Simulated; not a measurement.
**Quasiparticle gap of TeWS (2H monolayer)**

How far does one-shot GW move the PBE gap of TeWS (2H monolayer)?

Program: an electronic-structure code. Level of theory: PBE, then G0W0 on it, plane waves, PAW. Results are calculated unless marked as measured.

Most raw output is cut from this account.

### Step 1. Starting point

The cell holds 3 atoms: 1 W, 1 S and 1 Te. Its edges and angles: a = 3.367 Å, b = 3.367 Å, c = 34.000 Å, α = 90.0°, β = 90.0°, γ = 120.0°. Vacuum lies along c.

The start is a generated structure, not a measured one. At the settings of the band run the largest force is still 0.12 eV/Å. Spin-orbit coupling is left out unless a step names it. The Coulomb interaction is cut off across the vacuum.

### Step 2. Relaxation

Gaps follow bond lengths, so the structure is brought to rest first.

This step: DFT, PBE-D3(BJ), plane waves, PAW; PAW set soft_1.

Contents of input.yaml:

```yaml
crystal:
  lattice:
    - [3.3675, 0.0, 0.0]
    - [-1.68375, 2.9163405472, 0.0]
    - [0.0, 0.0, 34.0]
  atoms:
    - { symbol: W, position: [0.3333333333, 0.6666666667, 0.5] }
    - { symbol: S, position: [0.6666666667, 0.3333333333, 0.5497058823] }
    - { symbol: Te, position: [0.6666666667, 0.3333333333, 0.4502941177] }
  periodic: [true, true, false]
kpoints:
  mp_grid: { grid: [9, 9, 1] }
hamiltonian:
  xc: pbe
  dispersion: d3bj
  pseudopotentials: { kind: paw, paw: { folder: soft_1 } }
scf:
  occupations: { method: fermi_dirac, width: 0.02 }
relax:
  f_tol: 0.01
  max_steps: 100
  cell: {}
```

On the command line:

```sh
$ dft run input.yaml --threads 4 --pin off --max-ram 17510MiB --backend cpu --events-out ev --progress --plain --runs-dir out
```

Wall time 14 s (4 threads of Arm Neoverse V2, shared host); peak memory 0.59 GiB; 49 s of CPU time.

Step by step:

```tsv
step	energy less that of the first step (eV)	largest force component (eV/Å)	volume (Å³)
1	0.0000	5.8474	333.91
2	-0.5322	1.7181	334.20
3	-0.6166	0.4122	327.98
4	-0.6230	0.1514	326.71
5	-0.6239	0.0075	326.37
6*	-0.6235	0.0071	326.37
```

Relaxation steps marked * repeat the geometry before them on a plane-wave basis chosen anew for their cell, so energy and pressure can jump there.

The run keeps the 6 symmetry operations that it works with, so distortions that break them were not tested.

```tsv
cell as run	before	after	change
a (Å)	3.367	3.329	-1.1 %
b (Å)	3.367	3.329	-1.1 %
```

The atoms that moved most (Å, along periodic axes as changes of fractional coordinates times the final cell, across vacuum about the mean position):

```tsv
atom	dx	dy	dz	length
W1	0.000	0.000	0.144	0.144
Te3	0.000	0.000	-0.086	0.086
S2	0.000	0.000	-0.058	0.058
```

The relaxed structure:

```xyz
3
Lattice="3.3293 0.0000 0.0000 -1.6646 2.8832 0.0000 0.0000 0.0000 34.0000" Properties=species:S:1:pos:R:3
W     0.0000    1.9221   17.1437
S     1.6646    0.9611   18.6320
Te    1.6646    0.9611   15.2243
```

### Step 3. The PBE band structure

The cheap functional maps the bands first; the places of the edges decide which points the dearer methods must see.

This step: DFT, PBE, plane waves, PAW; PAW set soft_1.

The cell differs from the one that the last finished run ended in (c 34.000 → 30.000 Å).

Contents of input.yaml:

```yaml
crystal:
  lattice:
    - [3.3292565399, 0.0, 0.0]
    - [-1.6646282699, 2.8832207392, 0.0]
    - [0.0, 0.0, 30.0]
  atoms:
    - { symbol: W, position: [0.3333333333, 0.6666666667, 0.5071854417] }
    - { symbol: S, position: [0.6666666667, 0.3333333333, 0.5567934964] }
    - { symbol: Te, position: [0.6666666667, 0.3333333333, 0.4432065036] }
  periodic: [true, true, false]
kpoints:
  mp_grid: { grid: [6, 6, 1] }
  band_path:
    path:
      - [0, 0, 0]
      - [0.5, 0, 0]
      - [0.3333333333333, 0.3333333333333, 0]
      - [0, 0, 0]
    npoints: 10
hamiltonian:
  xc: pbe
  pseudopotentials: { kind: paw, paw: { folder: soft_1 } }
scf:
  occupations: { method: fermi_dirac, width: 0.02 }
  n_extra_bands: 5
output:
  eigenvalues: true
  forces: true
  stress: true
  write_density: true
  write_potential: true
  elf: true
  volumetric_format: npy
```

The job ended after 4 s (4 threads; peak memory 0.55 GiB).

Numbers from this step:

| Property | Result |
| --- | --- |
| filled bands | 18 |
| gap | 1.347 eV |
| valence top at | Γ |
| conduction bottom at | k = (0.200, 0.200, 0.000) |
| least direct gap | 1.673 eV |
| cell height | 30 Å |
| thickness between outer atoms | 3.408 Å |
| ionisation potential (top face) | 5.755 eV |
| electron affinity (top face) | 4.408 eV |

The gap is indirect, with the least direct gap 0.33 eV higher.

The electronic bands at the labelled points (eV, zero at the top of the highest nominally filled band):

```tsv
point	band 15	band 16	band 17	band 18	band 19	band 20	band 21	band 22
Γ	-2.77	-0.84	-0.84	0.00	2.77	2.77	3.61	3.81
halfway	-2.78	-1.99	-1.06	-0.72	1.59	2.44	3.01	3.94
M	-3.18	-2.20	-0.93	-0.65	2.15	2.30	3.26	4.25
halfway	-3.43	-2.65	-2.14	-0.37	1.86	2.63	3.24	3.69
K	-3.64	-3.47	-2.20	-0.25	1.42	2.46	3.40	4.72
halfway	-3.24	-1.94	-1.69	-0.46	1.37	2.26	2.80	4.00
Γ	-2.77	-0.84	-0.84	0.00	2.77	2.77	3.61	3.81
```

Valence density in the ca plane at fractional y = 0.333, with atoms of S and Te within 0.2 Å of it. It is the smooth field of the valence electrons, not physical close to the nuclei.

Ten steps, logarithmic in the rise over the least value, from '0' (0 e/Å³) to '9' (16 e/Å³), each cell a mean:
```
00000000000113444322223333210000000000000000
00000000000124787422123444421000000000000000
00000000000136998522123423431000000000000000
00000000000135897422123434421000000000000000
00000000000123565322223444320000000000000000
00000000000012333222222332210000000000000000
00000000000001122222332211000000000000000000
00000000000001111123332111000000000000000000
00000000000011222222322221100000000000000000
```
Columns run along c (16.0 Å, from fractional 0.27 to 0.80 of the cell), rows up along a (3.3 Å). Atoms in or near the plane, at fractional coordinates: S at (0.56, 0.67), Te at (0.44, 0.67).

Electrostatic potential energy in the ca plane at fractional y = 0.333, with atoms of S and Te within 0.2 Å of it. With pseudopotentials it is smooth inside the atoms' cores, unlike the true potential.

Ten even steps from '0' (-40 eV) to '9' (1 eV), each cell a mean:
```
99999999999999998631147877774468999999999999
99999999999999997315405888730016999999999999
99999999999999997159914888600005999999999999
99999999999999997238704888710006999999999999
99999999999999998511126888752148999999999999
99999999999999998764467766777789999999999999
99999999999999999888887655688999999999999999
99999999999999999988887644688999999999999999
99999999999999999877778766788899999999999999
```
Columns run along c (16.0 Å, from fractional 0.21 to 0.74 of the cell; values clipped at the 3rd and 97th percentile), rows up along a (3.3 Å). Atoms in or near the plane, at fractional coordinates: S at (0.56, 0.67), Te at (0.44, 0.67).

### Step 4. One-shot GW

G0W0 replaces the xc potential by the self-energy, built once from these orbitals. Only a window of levels is corrected, while the sums run over the empty bands that the input names. This step takes PAW set soft_1 files.

This step: G0W0 on PBE, plane waves, PAW; PAW set soft_1.

input.yaml, the sections that differ from step 3:

```yaml
kpoints:
  mp_grid: { grid: [6, 6, 1] }
scf:
  occupations: { method: fixed }
  convergence: { dr2_threshold: 1.0e-10 }
gw:
  n_empty_bands: 342
  ecut_chi: 65.0
  qp_bands: [v2, c2]
  qp_kpoints: band_edges
  screening: { model: contour_deformation }
# crystal, hamiltonian: as in step 3
# output: removed
```

It took 2.3 min on 4 threads; peak memory 2.9 GiB.

This step gave:

```yaml
bands_summed: 360
plane_waves_in_the_screening_matrix: 339
q_points_in_the_mesh: 36
g0w0_gap_on_the_mesh: 2.031 eV
k_of_the_valence_top: 0, 0, 0
k_of_the_conduction_bottom: 0.1667, 0.1667, 0
starting_gap_on_the_mesh: 1.370 eV
z_at_the_valence_top: 0.7239
z_at_the_conduction_bottom: 0.7366
least_direct_g0w0_gap_on_the_computed_points: 2.360 eV
```

The gap on the mesh goes from 1.37 eV to 2.03 eV, a correction of +0.66 eV. Between the two edge states, bare exchange in place of the xc potential would open the gap by 4.81 eV, and correlation takes back 4.15 eV. The start differs from the 1.35 eV found before because this mesh misses an edge.

Limits: finite bands, cutoff and mesh; coarse mesh for a sheet; no spin-orbit coupling. v1 is the top filled band, c1 the lowest empty one. The levels before and after the correction (eV, zero at the valence-band top of each column):

```tsv
	conduction bottom	valence top
Kohn-Sham	1.37	0.00
G0W0	2.03	0.00
```

```tsv
	level	occupation	energy (eV)
Kohn-Sham	Γ v2	2	-0.835
Kohn-Sham	Γ v1	2	0.000
Kohn-Sham	Γ c1-c2	0	2.767
Kohn-Sham	(0.167 0.167 0) v2	2	-1.686
Kohn-Sham	(0.167 0.167 0) v1	2	-0.462
Kohn-Sham	(0.167 0.167 0) c1	0	1.370
Kohn-Sham	(0.167 0.167 0) c2	0	2.258
G0W0	Γ v2	2	-0.743
G0W0	Γ v1	2	0.000
G0W0	Γ c1-c2	0	3.548
G0W0	(0.167 0.167 0) v2	2	-1.814
G0W0	(0.167 0.167 0) v1	2	-0.443
G0W0	(0.167 0.167 0) c1	0	2.031
G0W0	(0.167 0.167 0) c2	0	2.978
```

How the two edges are built up, in eV (the quasiparticle level is the starting level plus Σx plus Σc less Vxc):

```tsv
run	edge	start	Σx	Σc	Vxc	Z	QP
G0W0	valence top	-5.04	-17.67	0.88	-16.63	0.72	-5.19
G0W0	conduction bottom	-3.67	-13.16	-3.27	-16.94	0.74	-3.16
```

The mesh misses an edge: the PBE gap is 1.37 eV on it and 1.35 eV over path and its own mesh together. Taking the shift of +0.66 eV as rigid gives 2.01 eV for the zone.

### Step 5. What spin-orbit coupling does to the gap

Spin-orbit coupling can split or shift the edges; a non-collinear run measures by how much.

This step: DFT, PBE with spin-orbit coupling, plane waves, PAW; PAW set soft_1.

Contents of input.yaml:

```yaml
crystal:
  lattice:
    - [3.3292565399, 0.0, 0.0]
    - [-1.6646282699, 2.8832207392, 0.0]
    - [0.0, 0.0, 30.0]
  atoms:
    - { symbol: W, position: [0.3333333333, 0.6666666667, 0.5071854417] }
    - { symbol: S, position: [0.6666666667, 0.3333333333, 0.5567934964] }
    - { symbol: Te, position: [0.6666666667, 0.3333333333, 0.4432065036] }
  periodic: [true, true, false]
kpoints:
  mp_grid: { grid: [6, 6, 1] }
  band_path:
    path:
      - [0.0, 0.0, 0.0]
      - [0.5, 0.0, 0.0]
      - [0.3333333333, 0.3333333333, 0.0]
      - [0.2, 0.2, 0.0]
    npoints: 1
hamiltonian:
  xc: pbe
  pseudopotentials: { kind: paw_fr, paw: { folder: soft_1 } }
scf:
  occupations: { method: fixed }
  n_extra_bands: 10
magnetization:
  noncollinear: true
  spin_orbit: true
output:
  eigenvalues: true
  forces: true
  stress: true
```

Run time: 13 s. Hardware: 4 threads; peak memory 1.3 GiB.

Numbers from this step:

* gap: 1.228 eV
* valence top at: Γ
* conduction bottom at: k = (0.200, 0.200, 0.000)
* least direct gap: 1.418 eV
* cell height: 30 Å
* thickness between outer atoms: 3.408 Å
* ionisation potential (top face): 5.708 eV
* electron affinity (top face): 4.481 eV

The gap stands −0.12 eV against PBE.

With spin-orbit coupling the PBE gap goes from 1.347 eV to 1.228 eV, a change of −0.119 eV, read at the same corners and edge points and on the mesh. Added to the G0W0 gap, 2.007 eV (2.031 eV on the mesh, less 0.023 eV for edges off it), it gives 1.888 eV.

### Step 6. Summary of results

```yaml
pbe_gap: 1.35 eV, indirect
g0w0_gap_on_the_mesh: 2.03 eV, from k = Γ to k = (0.167, 0.167, 0.000)
g0w0_gap_over_the_zone_rigid_shift: 2.01 eV
with_the_spin_orbit_change: 1.89 eV
gw_settings: 6×6×1 mesh, 342 empty bands, screening to 65 eV, PAW set soft_1 files
known_limits: not at the basis limit; coarse mesh for a sheet
```

In words: G0W0 changes the gap by +0.66 eV, from 1.37 eV to 2.03 eV on the mesh: the valence edge shifts by −0.15 eV and the conduction edge by +0.51 eV on the run's own scale; in a sheet such absolute shifts are far from their band limit. Z is 0.72 and 0.74 at the edges, as usual for well-defined quasiparticles. The GW step took 2.3 min, about 35 times the 4 s of the PBE step. The run is at finite bands, cutoff and mesh; with a second rung (159 bands and 36 eV gave 2.04 eV, 360 bands and 65 eV 2.03 eV), a line in one over the bands estimates the limit at 2.02 eV on this mesh. The mesh in the plane is coarse for a sheet; gap and any exciton binding can still move on denser ones.

[Paths, hosts, dates, memory and timing lines, banners, echoed tables and standing remarks are left out of the program output.]

[Logs are printed without paths, hosts, clocks, repeated set-up lines and the standing remarks that a program may print on its own settings, such as how far it seeks lower states.]

[Runs of the session that timed out or met a known fault of the program may be left out.]

[Cells called generated may have been cut or substituted from an entry of the Crystallography Open Database or the Materials Project.]

[Hosts, paths, dates, database ids (printed as entryN), source tags and the programs' standing remarks are cut or masked in the printed files.]
